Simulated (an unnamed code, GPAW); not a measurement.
## 1T-FeI2 under 1T-HfSe2, AA: simulated STM images

Wanted: filled- and empty-state images of 1T-FeI2 under 1T-HfSe2, AA, with its work function.

Method: unnamed-code plane waves; layer without images along its normal, relaxation of atoms and in-plane cell, with D3(BJ) dispersion, in the first sound run; inputs show where later runs differ, in GPAW 26.7.0 and the unnamed code.

## (1) Starting point

The cell holds 6 atoms: 2 I, 1 Fe, 2 Se and 1 Hf. Its edges and angles: a = 3.734 Å, b = 3.734 Å, c = 27.892 Å, α = 90.0°, β = 90.0°, γ = 120.0°. Regions: layer 1: 1T-FeI2, 3 atoms (2 I and 1 Fe); layer 2: 1T-HfSe2, 3 atoms (2 Se and 1 Hf). Vacuum lies along c.

## (2) Relaxing the atoms

Forces are removed first; all later runs use this geometry.

Contents of input.yaml:

```yaml
crystal:
  lattice:
    - [3.733982, 0.0, 0.0]
    - [-1.866991, 3.2337232693, 0.0]
    - [0.0, 0.0, 27.8921293538]
  atoms:
    - { symbol: I, position: [0.6666666667, 0.3333333333, 0.3226716715] }
    - { symbol: Fe, position: [0.0, 0.0, 0.379516645], spin: 4.0 }
    - { symbol: I, position: [0.3333333333, 0.6666666667, 0.4363616185] }
    - { symbol: Se, position: [0.6666666667, 0.3333333333, 0.5510893239] }
    - { symbol: Hf, position: [0.0, 0.0, 0.6142088262] }
    - { symbol: Se, position: [0.3333333333, 0.6666666667, 0.6773283285] }
  periodic: [true, true, false]
magnetization:
  spin_polarized: true
kpoints:
  mp_grid: { grid: [9, 9, 1] }
hamiltonian:
  xc: pbe
  dispersion: d3bj
scf:
  occupations: { method: fermi_dirac, width: 0.05 }
relax:
  f_tol: 0.01
  max_steps: 90
  cell: {}
```

Run with:

```bash
> dft run input.yaml --threads 4 --pin off --max-ram 8192MiB --backend cpu --events-out ev --progress --plain --runs-dir out
```

Numbers of over 12 decimals in the logs are rounded to 6 here.

The program printed:

```text
Warning: crystal.periodic: the lattice vector that does not repeat stood 0.000° off the slab's normal, 27.892 Å along it as the deck builds it. The run solves the slab on a vector along the normal, 43.584 Å long, with every atom where it was (on the deck's vector they left 18.00 Å outside them, and the widest stretch free of ions among them is 3.20 Å). A fractional position that the run reports is one of the run's ce [...]
crystal.periodic: the lattice vector that does not repeat stood 0.000° off the slab's normal, 27.892 Å along it as the deck builds it. The run solves the slab on a vector along the normal, 43.584 Å long, with every atom where it was (on the deck's vector they left 18.00 Å outside them, and the widest stretch free of ions among them is 3.20 Å). A fractional position that the run reports is one of the run's cell, which [...]
Engine: dft, x86_64-unknown-linux-gnu
Pseudopotentials: kind: paw
Pseudopotential: I, paw, valence charge 17, recommended cutoff 420 eV (normal), I.paw
Pseudopotential: Fe, paw, valence charge 16, recommended cutoff 420 eV (normal), Fe.paw
Pseudopotential: Se, paw, valence charge 16, recommended cutoff 420 eV (normal), Se.paw
Pseudopotential: Hf, paw, valence charge 26, recommended cutoff 420 eV (normal), Hf.paw
Functional definition: PBE
  parameter kappa = 0.804
  parameter beta = 0.066725
  exchange = pbe_x(kappa = kappa, mu = beta*pi^2/3)
  correlation = pbe_c(beta = beta)
Crystal: 6 atoms, lattice volume = 526.265 Å³
Basis set: ecut = 420 eV, 10321 PW (Γ), exchange–correlation on 50×50×600 points (8 copies of the dense FFT grid, shifted against one another)
Bands: 68, of which v1, the nominal top of the filled ones, is band 54 counted from 1 (53 counted from 0)
Symmetry: 6 space group operations
Space group: P3m1 (ITA 156), of the structure as read, at distance tolerance 8.1e-5 Å
Magnetic group: BNS 156.49 (UNI 1279), of the structure as read, at distance tolerance 8.1e-5 Å
k-points: 12 of 81 (time reversal used)
Non-local potential: I, projectors of the file, l = 0: 2, l = 1: 2, l = 2: 2, l = 3: 2
Non-local potential: Fe, projectors of the file, l = 0: 3, l = 1: 2, l = 2: 3, l = 3: 1
Non-local potential: Se, projectors of the file, l = 0: 2, l = 1: 2, l = 2: 3, l = 3: 1
Non-local potential: Hf, projectors of the file, l = 0: 3, l = 1: 2, l = 2: 2, l = 3: 3
PAW form: soft (Blöchl's): semilocal exchange-correlation on the pseudo side does not see the compensation charge
PAW one-centre angular grid: I, 590 points (default); XC on 64 Gauss nodes
PAW one-centre angular grid: Fe, 590 points (default); XC on 64 Gauss nodes
PAW one-centre angular grid: Se, 590 points (default); XC on 64 Gauss nodes
PAW one-centre angular grid: Hf, 590 points (default); XC on 64 Gauss nodes
Initial density: superposition of atomic densities (neutral atoms: chi_scale 0, normalization atom)
Starting moments: Σ|m| = 4 μB on 1 of 6 sites
Initial wavefunctions: pseudopotential atomic-orbital guess
Functional: x = pbe(κ = 0.804, μ = 0.219515), c = pbe(β = 0.066725)
SCF iter   1: F=—  HF=-46171.375664 eV  |F-HF|=—  |Δ(HF+E_count)|=         —  Δρ=9.13e-3 (↑8.56e-3 ↓9.13e-3)  dr2=4.12e0  dr2_m=3.35e-2  M=4.163 μB ∫|m|=4.178 μB  β_m=0.30  ethr=3.10e-3  ⟨swp⟩=13.8  Hψ=9494  notcnv=0  defer=45
Mixer restart at iter 1: flushing history
preconditioner: auto → LDOS  [metal: Δε(μ)=0.011 eV  Ē_g=11.041 eV  σ=0.050 eV  W_gap=0.06  n_scr=94 (ndim 8)  ℏωp=11.7 eV  f_vac=0.691  D(μ)=2.89/eV (n_scr^D=12)]
spin=Collinear: LDOS preconditioning applied to the charge; magnetization (m = ρ↑ − ρ↓) channel mixes plain (no charge-response kernel on spin).
SCF iter   2: F=—  HF=-46171.061503 eV  |F-HF|=—  |Δ(HF+E_count)|=   3.14e-1  Δρ=5.89e-3 (↑5.62e-3 ↓5.89e-3)  dr2=1.39e0  dr2_m=2.15e-2  M=4.134 μB ∫|m|=4.153 μB  β_m=0.47  ethr=3.10e-3  ⟨swp⟩=2.8  Hψ=2322  notcnv=0  defer=126
SCF iter   3: F=—  HF=-46171.210038 eV  |F-HF|=—  |Δ(HF+E_count)|=   1.49e-1  Δρ=4.74e-3 (↑4.74e-3 ↓2.57e-3)  dr2=1.13e-1  dr2_m=3.42e-2  M=4.025 μB ∫|m|=4.052 μB  β_m=0.73  ethr=1.29e-3  ⟨swp⟩=3.8  Hψ=2909  notcnv=0  defer=126
SCF iter   4: F=—  HF=-46171.278509 eV  |F-HF|=—  |Δ(HF+E_count)|=         —  Δρ=4.06e-3 (↑2.14e-3 ↓4.06e-3)  dr2=9.49e-2  dr2_m=4.24e-2  M=3.864 μB ∫|m|=3.896 μB  β_m=0.73  ethr=1.05e-4  ⟨swp⟩=3.6  Hψ=3782  notcnv=0  defer=138
SCF iter   5: F=—  HF=-46171.285393 eV  |F-HF|=—  |Δ(HF+E_count)|=   6.88e-3  Δρ=1.46e-3 (↑1.46e-3 ↓8.03e-4)  dr2=4.10e-2  dr2_m=3.16e-3  M=3.891 μB ∫|m|=3.925 μB  β_m=0.71  ethr=8.79e-5  ⟨swp⟩=3.2  Hψ=3093  notcnv=0  defer=138
SCF iter   6: F=—  HF=-46171.278523 eV  |F-HF|=—  |Δ(HF+E_count)|=   6.87e-3  Δρ=7.90e-4 (↑7.40e-4 ↓7.90e-4)  dr2=1.31e-2  dr2_m=2.32e-3  M=3.872 μB ∫|m|=3.907 μB  β_m=0.73  ethr=3.79e-5  ⟨swp⟩=2.8  Hψ=3133  notcnv=0  defer=138
SCF iter   7: F=—  HF=-46171.278028 eV  |F-HF|=—  |Δ(HF+E_count)|=   4.95e-4  Δρ=6.79e-4 (↑2.85e-4 ↓6.79e-4)  dr2=2.53e-3  dr2_m=9.77e-4  M=3.864 μB ∫|m|=3.899 μB  β_m=0.76  ethr=1.21e-5  ⟨swp⟩=2.5  Hψ=2383  notcnv=0  defer=140
SCF iter   8: F=—  HF=-46171.278044 eV  |F-HF|=—  |Δ(HF+E_count)|=   1.60e-5  Δρ=2.66e-4 (↑8.24e-5 ↓2.66e-4)  dr2=3.86e-4  dr2_m=9.78e-5  M=3.864 μB ∫|m|=3.899 μB  β_m=0.88  ethr=2.34e-6  ⟨swp⟩=2.8  Hψ=2914  notcnv=0  defer=140
SCF iter   9: F=—  HF=-46171.278174 eV  |F-HF|=—  |Δ(HF+E_count)|=   1.30e-4  Δρ=1.42e-4 (↑7.87e-5 ↓1.42e-4)  dr2=3.58e-4  dr2_m=1.92e-5  M=3.864 μB ∫|m|=3.899 μB  β_m=0.84  ethr=3.58e-7  ⟨swp⟩=3.1  Hψ=3604  notcnv=0  defer=140
SCF iter  10: F=—  HF=-46171.278187 eV  |F-HF|=—  |Δ(HF+E_count)|=   1.26e-5  Δρ=8.44e-5 (↑5.06e-5 ↓8.44e-5)  dr2=2.52e-4  dr2_m=5.92e-6  M=3.864 μB ∫|m|=3.899 μB  β_m=0.84  ethr=3.32e-7  ⟨swp⟩=3.1  Hψ=3070  notcnv=0  defer=140
SCF iter  11: F=—  HF=-46171.278177 eV  |F-HF|=—  |Δ(HF+E_count)|=   9.24e-6  Δρ=4.07e-5 (↑4.07e-5 ↓4.05e-5)  dr2=2.15e-5  dr2_m=3.23e-6  M=3.864 μB ∫|m|=3.898 μB  β_m=0.75  ethr=2.34e-7  ⟨swp⟩=2.8  Hψ=2741  notcnv=0  defer=140
SCF iter  12: F=—  HF=-46171.278178 eV  |F-HF|=—  |Δ(HF+E_count)|=   7.40e-7  Δρ=9.43e-6 (↑6.91e-6 ↓9.43e-6)  dr2=2.03e-6  dr2_m=1.11e-7  M=3.863 μB ∫|m|=3.898 μB  β_m=0.66  ethr=1.99e-8  ⟨swp⟩=3.2  Hψ=3464  notcnv=0  defer=142
SCF iter  13: F=—  HF=-46171.278178 eV  |F-HF|=—  |Δ(HF+E_count)|=   5.34e-7  Δρ=3.42e-6 (↑2.18e-6 ↓3.42e-6)  dr2=1.05e-7  dr2_m=2.83e-8  M=3.863 μB ∫|m|=3.898 μB  β_m=0.65  ethr=1.88e-9  ⟨swp⟩=3.4  Hψ=3304  notcnv=0  defer=142
[...]
SCF iter  10: F=—  HF=-46171.734630 eV  |F-HF|=—  |Δ(HF+E_count)|=   7.17e-8  Δρ=4.07e-7 (↑3.67e-7 ↓4.07e-7)  dr2=4.38e-9  dr2_m=3.00e-10  M=4.007 μB ∫|m|=4.042 μB  β_m=0.84  ethr=1.00e-12  ⟨swp⟩=3.1  Hψ=2596  notcnv=0  defer=30
SCF iter  11: F=—  HF=-46171.734630 eV  |F-HF|=—  |Δ(HF+E_count)|=   2.55e-8  Δρ=4.34e-7 (↑4.34e-7 ↓3.12e-7)  dr2=5.53e-9  dr2_m=2.20e-10  M=4.007 μB ∫|m|=4.042 μB  β_m=0.67  ethr=1.00e-12  ⟨swp⟩=4.0  Hψ=3938  notcnv=0  defer=30
SCF iter  12: F=—  HF=-46171.734630 eV  |F-HF|=—  |Δ(HF+E_count)|=   5.49e-8  Δρ=2.18e-7 (↑2.18e-7 ↓1.66e-7)  dr2=1.81e-9  dr2_m=6.32e-11  M=4.007 μB ∫|m|=4.042 μB  β_m=0.64  ethr=1.00e-12  ⟨swp⟩=3.0  Hψ=3493  notcnv=0  defer=30
SCF iter  13: F=—  HF=-46171.734630 eV  |F-HF|=—  |Δ(HF+E_count)|=   5.04e-8  Δρ=8.40e-8 (↑8.40e-8 ↓6.72e-8)  dr2=2.32e-10  dr2_m=1.05e-11  M=4.007 μB ∫|m|=4.042 μB  β_m=0.82  ethr=1.00e-12  ⟨swp⟩=3.1  Hψ=2666  notcnv=0  defer=30
SCF iter  14: F=—  HF=-46171.734630 eV  |F-HF|=—  |Δ(HF+E_count)|=   4.24e-9  Δρ=3.61e-8 (↑3.61e-8 ↓3.30e-8)  dr2=3.98e-11  dr2_m=1.65e-12  M=4.007 μB ∫|m|=4.042 μB  β_m=0.79  ethr=1.00e-12  ⟨swp⟩=2.2  Hψ=2136  notcnv=0  defer=30
iter 15 met the thresholds in force, and the SCF goes on: an eigenvalue changes by 2.54 meV, over its tolerance of 0.05 meV (output.eigenvalues, Limitations)
SCF iter  15: F=-46171.734630 eV  HF=-46171.734630 eV  |F-HF|=3.91e-9  |Δ(HF+E_count)|=   2.19e-9  Δρ=1.88e-8 (↑1.88e-8 ↓1.57e-8)  dr2=9.92e-12  dr2_m=5.57e-13  M=4.007 μB ∫|m|=4.042 μB  β_m=0.90  ethr=1.00e-12  ⟨swp⟩=7.2  Hψ=8601  notcnv=0
iter 16 met the thresholds in force, and the SCF goes on: an eigenvalue changes by 0.12 meV, over its tolerance of 0.05 meV (output.eigenvalues, Limitations)
SCF iter  16: F=-46171.734630 eV  HF=-46171.734630 eV  |F-HF|=1.46e-9  |Δ(HF+E_count)|=   2.75e-9  Δρ=1.42e-8 (↑1.42e-8 ↓1.30e-8)  dr2=8.99e-12  dr2_m=2.55e-13  M=4.007 μB ∫|m|=4.042 μB  β_m=1.00  ethr=1.00e-12  ⟨swp⟩=5.7  Hψ=7170  notcnv=0
Mixer restart at iter 16: flushing history
SCF iter  17: F=-46171.734630 eV  HF=-46171.734630 eV  |F-HF|=1.02e-10  |Δ(HF+E_count)|=  6.40e-10  Δρ=3.30e-8 (↑2.57e-8 ↓3.30e-8)  dr2=3.31e-10  dr2_m=7.30e-13  M=4.007 μB ∫|m|=4.042 μB  β_m=1.00  ethr=1.00e-12  ⟨swp⟩=1.4  Hψ=1664  notcnv=0  defer=30  κ⁻¹=1.0e0(r=1)
SCF iter  18: F=-46171.734630 eV  HF=-46171.734630 eV  |F-HF|=4.37e-11  |Δ(HF+E_count)|=  2.47e-10  Δρ=2.41e-8 (↑1.44e-8 ↓2.41e-8)  dr2=1.50e-10  dr2_m=2.65e-13  M=4.007 μB ∫|m|=4.042 μB  β_m=1.00  ethr=1.00e-12  ⟨swp⟩=1.3  Hψ=1640  notcnv=0  defer=30  κ⁻¹=6.1e-2(r=2)
SCF iter  19: F=-46171.734630 eV  HF=-46171.734630 eV  |F-HF|=1.82e-10  |Δ(HF+E_count)|=  1.96e-10  Δρ=9.31e-9 (↑8.30e-9 ↓9.31e-9)  dr2=2.20e-11  dr2_m=1.25e-13  M=4.007 μB ∫|m|=4.042 μB  β_m=1.00  ethr=1.00e-12  ⟨swp⟩=1.6  Hψ=1681  notcnv=0  defer=30  κ⁻¹=2.4e-3(r=3)
SCF iter  20: F=-46171.734630 eV  HF=-46171.734630 eV  |F-HF|=5.82e-11  |Δ(HF+E_count)|=  2.40e-10  Δρ=2.30e-8 (↑7.95e-9 ↓2.30e-8)  dr2=8.83e-12  dr2_m=3.26e-13  M=4.007 μB ∫|m|=4.042 μB  ethr=1.00e-12  ⟨swp⟩=6.3  Hψ=7627  notcnv=0
WARN: dispersion: an atom stands within reach of a switch of its C6 between two reference coordination numbers of its element: through that C6 alone, e_disp changes by 0.025 eV or more while the distances to its neighbours run over a stretch of 0.05 Å that contains this geometry (sites counted from 0 in the run's list of atoms or, in a supercell that it derives, in that cell's: here a list of 6) — site 1 (Fe): coordination number 5.523 (about 5.33 to 5.71 with every neighbour 0.05 Å farther or nearer), switch near 5.393 between the references 9.138 (weight 1.00) and 1.648 (weight 0.00), e_disp changing by some 0.15 eV. [rest of the remark cut]
SCF 7 converged in 20 iterations: F = -46171.734630 eV  dr2 = 8.83e-12
relax step   7: F+E_penalty+E_count = -46171.73463012 eV  Δ(F+E_penalty+E_count) = -1.162e-3 eV  max|allowed force component| = 4.267e-3 eV/Å  Δτ_max = 0.0000 Å  P = -0.019 N/m  Ω = 549.312 Å³  fix = [c, alpha, beta]  reactions: c -0.000 N/m  stress off target by 1.89e-2 N/m on what of the cell is left free  SCF on the basis re-selected at this cell (its energy is not comparable with the rows above)  (20 SCF iters)
basis re-selected at this cell: Δ(F+E_penalty+E_count) = -1.162e-3 eV, ΔP = +0.001 N/m vs the last step (what re-selecting the basis moved, of the pressure what is left beyond the Pulay correction that the steps carried, after the strain that the cell walked since its last selection, with what the two solves' SCF thresholds leave and, on support functions, any second-order correction that the steps lacked; it is no measure of the basis error at this ecutwfc). The dense FFT grid was sized anew with the basis: this SCF ran on 27×27×300 points, the steps before it on 25×25×300, so part of this shift can come from that change (see relax.cell in the input reference). [rest of the remark cut]
SCF converged after 20 iterations
an eigenvalue changed by more than its tolerance at an iteration that met the thresholds in force, so the SCF went on 2 times, its first undamped step at iteration 16: the last check found none over its tolerance
Magnetization: 4.0070 μB (56.0035 up, 51.9965 down)
Absolute magnetization: 4.0431 μB (∫|ρ↑−ρ↓|, with the PAW one-centre terms)
Spin contamination: 0.0287 ħ² per cell (⟨S²⟩ above its minimum at these occupations)
Per-site moments (μB) at R_I (Å): [(0.172259, 1.142084), (3.384696, 1.139162), (0.172510, 1.139162), (0.00355965, 1.110977), (0.00401314, 1.110438), (0.00191057, 1.110438)]
Free energy (F): -46171.734630 eV
Harris-Foulkes:  -46171.734630 eV  (|F-HF|=5.82e-11)
Internal energy: -46171.710710 eV  (E = F + TS)
E sigma→0 (E₀):  -46171.722670 eV
Entropy (-TS):   -0.023920 eV (-3.987 meV/atom)
Fermi energy:    -4.866364 eV
--- Per-component energies (eV) ---
  E_band       = -3572.755714
  E_kinetic    = 1378.128342
  E_local      = -596932.497418  (includes V_loc(G=0)·N_el)
  E_nonlocal   = -2388.567428
  E_hartree    = 297255.412187
  E_xc         = -878.772555
  E_vxc        = -866.570254  (∫ρ·V_xc dr)
  E_paw        = -21752.053473  (= ΣΔE_a)
  E_vpaw       = 725.926699  (= ΣTr[D̂ρ^β])
  E_aug_tail   = -0.000373  (compensation charges beyond the density's cutoff)
  E_ewald      = 277148.407509
  E_disp       = -1.767502  (pairwise vdW)
  E_smearing   = -0.023920  (= −TS)
  E_closure    = 0.000000  (closes the sum)
  Σ components = -46171.734630   (vs F -46171.734630, Δ=0.00e0)
--- Forces (eV/Å), atoms counted from 1 ---
  atom   1  I     -0.00000000    -0.00000000     0.00426740
  atom   2  Fe     0.00000000     0.00000000     0.00106374
  atom   3  I      0.00000000     0.00000000    -0.00056703
  atom   4  Se     0.00000000     0.00000000     0.00043536
  atom   5  Hf    -0.00000000    -0.00000000    -0.00267926
  atom   6  Se     0.00000000    -0.00000000    -0.00252023
  max |Σ_I F_I| component: 2.14e-8 eV/Å
--- 2D stress c σ (N/m, compression-positive) ---
       -0.018893      -0.000000       0.000000
        0.000000      -0.018893       0.000000
        0.000000       0.000000      -0.000000
  P = ½ c Tr σ = -0.0189 N/m
--- Relaxed structure (6 steps of the walk, 6 accepted, 1 SCFs on fresh bases) ---
  F+E_penalty+E_count = -46171.73463012 eV   max|allowed force component| = 4.267e-3 eV/Å   (the final SCF, on the basis selected at the relaxed cell)
  cell:  # Å, volume = 549.3123 Å³
    - [3.814868, 0.0, 0]
    - [-1.907434, 3.303772, 0]
    - [0, 0, 43.584259]
  atoms:
    - { symbol: I, position: [0.666667, 0.333333, 0.205819] }
    - { symbol: Fe, position: [2.1490201592021314e-18, 0, 0.244311] }
    - { symbol: I, position: [0.333333, 0.666667, 0.282535] }
    - { symbol: Se, position: [0.666667, 0.333333, 0.356175] }
    - { symbol: Hf, position: [-1.988935989081741e-18, 0, 0.391739] }
    - { symbol: Se, position: [0.333333, 0.666667, 0.427252] }
```

Run time: 2.3 min. Hardware: 4 threads of AMD EPYC 9R14 (Zen 4), shared host; peak memory 1.6 GiB.

Step by step:

```csv
step,energy less that of the first step (eV),largest force component (eV/Å),volume (Å³)
1,0.0000,1.7369,526.27
2,-0.4197,0.1567,530.02
3,-0.4499,0.1161,545.14
4,-0.4496,0.1218,553.06
5,-0.4548,0.0456,549.20
6,-0.4553,0.0042,549.31
7*,-0.4565,0.0043,549.31
```

Relaxation steps marked * repeat the geometry before them on a plane-wave basis chosen anew for their cell, so energy and pressure can jump there.

The run keeps the 6 symmetry operations that it works with, so distortions that break them were not tested.

```csv
cell as run,before,after,change
a (Å),3.734,3.815,+2.2 %
b (Å),3.734,3.815,+2.2 %
```

The atoms that moved most (Å, along periodic axes as changes of fractional coordinates times the final cell, across vacuum about the mean position):

```csv
atom,dx,dy,dz,length
Se6,0.000,0.000,-0.271,0.271
Se4,0.000,0.000,0.153,0.153
I3,0.000,0.000,0.143,0.143
Fe2,0.000,0.000,0.063,0.063
Hf5,0.000,0.000,-0.058,0.058
I1,0.000,0.000,-0.030,0.030
```

Final coordinates:

```cif
data_structure
_symmetry_space_group_name_H-M 'P 1'
_symmetry_Int_Tables_number 1
_cell_length_a 3.8149
_cell_length_b 3.8149
_cell_length_c 43.5843
_cell_angle_alpha 90.000
_cell_angle_beta 90.000
_cell_angle_gamma 120.000
_cell_volume 549.31
loop_
_atom_site_label
_atom_site_type_symbol
_atom_site_fract_x
_atom_site_fract_y
_atom_site_fract_z
_atom_site_occupancy
I1 I 0.66667 0.33333 0.20582 1
Fe2 Fe 0.00000 0.00000 0.24431 1
I3 I 0.33333 0.66667 0.28253 1
Se4 Se 0.66667 0.33333 0.35617 1
Hf5 Hf 0.00000 0.00000 0.39174 1
Se6 Se 0.33333 0.66667 0.42725 1
```

This step gave:

```yaml
free_energy: -46171.7346 eV
smearing_term_ts: 0.02392 eV
magnetization: 4.007 μB
absolute_magnetization: 4.043 μB
site_moments: 0.1723, 3.385, 0.1725, 0.003560, 0.004013, 0.001911 μB
symmetry_operations: 6
```

Site moment by atom:

```csv
atom,site moment (μB)
I1,0.17
Fe2,3.38
I3,0.17
Se4,0.00
Hf5,0.00
Se6,0.00
```

The relaxation lowered the energy of the cell by 0.456 eV.

(Part 1 of 3 ends here.)

[Logs are printed without paths, hosts, clocks, repeated set-up lines and the standing remarks that a program may print on its own settings, such as how far it seeks lower states.]

[Hosts, paths, dates, database ids (printed as entryN), source tags and the programs' standing remarks are cut or masked in the printed files.]
